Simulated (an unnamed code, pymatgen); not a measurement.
**LaFeP: calculated diffraction lines**

Space group P4/nmm (no. 129, origin choice 1), a = 3.7855 Å, c = 8.2361 Å.

| site | atom | x | y | z |
| --- | --- | --- | --- | --- |
| 2c | La | 0 | 1/2 | 0.2938 |
| 2a | Fe | 1/2 | 1/2 | 0 |
| 2c | P | 0 | 1/2 | 0.8623 |

A made-up structure: cell and coordinates come from a PBEsol relaxation of a made-up starting structure.

Q: Which lines appear with neutrons of λ = 2.52 Å between 0° and 80°, and how strong are they (lines of intensity 1 or more; no thermal factor)?

```csv
2θ (°),d (Å),I,hkl
17.600,8.2361,100.0,001
42.978,3.4396,10.8,101
53.759,2.7869,40.2,102
54.639,2.7454,13.8,003
56.163,2.6767,3.3,110
59.334,2.5457,27.4,111
68.309,2.2443,95.5,112
69.075,2.2224,21.4,103
75.460,2.0590,4.8,004
```

The strongest lines are 001 at 17.60°, 112 at 68.31° and 102 at 53.76°. These are simulated lines (pymatgen; kinematic powder neutron diffraction, constant wavelength, bound coherent scattering lengths of natural elements, Lorentz factor 1/(sin² θ cos θ), nuclear scattering alone).

Intensity goes as |F|² × multiplicity × Lorentz factor, with F = Σ b exp(−B s²) × Σ exp 2πi(hx + ky + lz) over the elements, s = sin θ/λ (b in fm):

| hkl | s (Å⁻¹) | La: b·T × phase sum | Fe: b·T × phase sum | P: b·T × phase sum | abs F | m | L | I |
| --- | --- | --- | --- | --- | --- | --- | --- | --- |
| 001 | 0.061 | 8.24 × (-0.54) | 9.45 × (2.00) | 5.13 × (1.30) | 21.1 | 2 | 43.2 | 100.0 |
| 110 | 0.187 | 8.24 × (-2.00) | 9.45 × (2.00) | 5.13 × (-2.00) | 7.8 | 4 | 5.1 | 3.3 |
| 003 | 0.182 | 8.24 × (1.47) | 9.45 × (2.00) | 5.13 × (-1.71) | 22.2 | 2 | 5.3 | 13.8 |

For 001, |F| is 46 % of what all atoms in phase would give; for 110 it is 17 %.

Run times and hardware (LaFeP), all on 4 threads of Arm Neoverse V1, shared host:

| program | run | level | atoms | k-mesh | cutoff | wall time |
| --- | --- | --- | --- | --- | --- | --- |
| pymatgen | neutron powder pattern | – | – | – | – | 1.5 s |
| unnamed code | cell relaxation | PBEsol, spin-polarised | 6 | 7×7×4 | 420 eV | 87 s |

[Logs are printed without paths, hosts, clocks, repeated set-up lines and the standing remarks that a program may print on its own settings, such as how far it seeks lower states.]

[A formula made up here can match a known compound.]
